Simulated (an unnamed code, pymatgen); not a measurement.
# What does Co2Rh2C look like in a diffractometer?

```
sample
1.0
    3.7826079300     0.0000000000     0.0000000000
    0.0000000000     3.7826079300     0.0000000000
    0.0000000000     0.0000000000     3.9187699200
Rh Co C
2 2 1
Direct
0.50000000 0.50000000 0.00000000
0.00000000 0.00000000 0.00000000
0.00000000 0.50000000 0.50000000
0.50000000 0.00000000 0.50000000
0.50000000 0.50000000 0.50000000
```

A made-up structure: cell and coordinates come from a PBEsol relaxation of a made-up starting structure.

Give the powder pattern for Mo Kα (mean) X-rays, λ = 0.71073 Å, 2θ from 2° to 40° (lines of intensity 0.5 or more; no thermal factor).

```csv
2θ (°),d (Å),I,hkl
10.406,3.9188,5.7,001
15.270,2.6747,7.5,110
18.513,2.2092,100.0,111
20.899,1.9594,19.9,002
21.660,1.8913,35.9,200
24.084,1.7033,3.0,201
25.985,1.5806,3.6,112
30.276,1.3608,25.3,202
30.820,1.3374,11.9,220
32.612,1.2657,1.3,221
34.565,1.1962,1.5,310
35.247,1.1738,13.8,113
36.193,1.1441,25.1,311
37.534,1.1046,12.1,222
38.614,1.0748,0.8,203
```

The strongest lines are 111 at 18.51°, 200 at 21.66° and 202 at 30.28°. These are simulated lines (pymatgen; kinematic powder X-ray diffraction, neutral independent atoms without anomalous dispersion, Lorentz-polarisation factor of an unpolarised beam without monochromator).

Intensity goes as |F|² × multiplicity × Lorentz-polarisation factor, with F = Σ f exp(−B s²) × Σ exp 2πi(hx + ky + lz) over the elements, s = sin θ/λ (f in electrons):

| hkl | s (Å⁻¹) | Rh: f·T × phase sum | Co: f·T × phase sum | C: f·T × phase sum | abs F | m | LP | I |
| --- | --- | --- | --- | --- | --- | --- | --- | --- |
| 111 | 0.226 | 34.44 × (2.00) | 20.18 × (2.00) | 3.22 × (-1.00) | 106.0 | 8 | 74.4 | 100.0 |
| 220 | 0.374 | 27.75 × (2.00) | 15.45 × (2.00) | 2.04 × (1.00) | 88.4 | 4 | 25.5 | 11.9 |
| 202 | 0.367 | 28.01 × (2.00) | 15.63 × (2.00) | 2.07 × (1.00) | 89.4 | 8 | 26.5 | 25.3 |

For 111, |F| is 94 % of what all atoms in phase would give; for 220 it is 100 %.

Predict the lines for neutrons of λ = 1.1545 Å, 0° to 80° (lines of intensity 2 or more), with no thermal factor.

| 2θ (°) | d (Å) | I | hkl |
| --- | --- | --- | --- |
| 17.556 | 3.7826 | 28.6 | 100 |
| 24.491 | 2.7216 | 29.9 | 101 |
| 24.927 | 2.6747 | 59.0 | 110 |
| 30.294 | 2.2092 | 46.1 | 111 |
| 34.268 | 1.9594 | 49.1 | 002 |
| 35.542 | 1.8913 | 91.8 | 200 |
| 38.755 | 1.7398 | 12.7 | 102 |
| 39.905 | 1.6916 | 12.0 | 210 |
| 42.840 | 1.5806 | 43.3 | 112 |
| 43.638 | 1.5531 | 20.5 | 211 |
| 50.200 | 1.3608 | 100.0 | 202 |
| 51.143 | 1.3374 | 48.5 | 220 |
| 53.592 | 1.2804 | 14.5 | 212 |
| 54.493 | 1.2609 | 3.5 | 300 |
| 55.747 | 1.2347 | 6.8 | 103 |
| 57.493 | 1.2003 | 6.5 | 301 |
| 57.709 | 1.1962 | 26.3 | 310 |
| 58.917 | 1.1738 | 14.4 | 113 |
| 60.605 | 1.1441 | 27.6 | 311 |
| 63.013 | 1.1046 | 70.0 | 222 |
| 65.970 | 1.0603 | 5.3 | 302 |
| 66.766 | 1.0491 | 5.2 | 320 |
| 67.880 | 1.0339 | 10.2 | 213 |
| 68.861 | 1.0210 | 40.7 | 312 |
| 69.446 | 1.0134 | 9.9 | 321 |
| 72.203 | 0.9797 | 14.5 | 004 |
| 74.985 | 0.9484 | 4.5 | 104 |
| 75.240 | 0.9457 | 27.6 | 400 |
| 77.238 | 0.9249 | 8.7 | 322 |
| 77.731 | 0.9199 | 17.5 | 114 |
| 77.984 | 0.9174 | 4.3 | 410 |
| 79.034 | 0.9072 | 4.2 | 303 |

The strongest lines are 202 at 50.20°, 200 at 35.54° and 222 at 63.01°. These are simulated lines (pymatgen; kinematic powder neutron diffraction, constant wavelength, bound coherent scattering lengths of natural elements, Lorentz factor 1/(sin² θ cos θ), nuclear scattering alone).

Scattering powers: Rh Z = 45, b = 5.88 fm, Co Z = 27, b = 2.49 fm and C Z = 6, b = 6.646 fm.

Run times and hardware (Co2Rh2C), all on 4 threads of Arm Neoverse V2, shared host:

| program | run | level | atoms | k-mesh | cutoff | wall time |
| --- | --- | --- | --- | --- | --- | --- |
| pymatgen | X-ray powder pattern | – | – | – | – | 1.7 s |
| pymatgen | neutron powder pattern | – | – | – | – | 1.2 s |
| unnamed code | cell relaxation | PBEsol, spin-polarised | 5 | 7×7×7 | 420 eV | 18 s |

[Logs are printed without paths, hosts, clocks, repeated set-up lines and the standing remarks that a program may print on its own settings, such as how far it seeks lower states.]

[A formula made up here can match a known compound.]
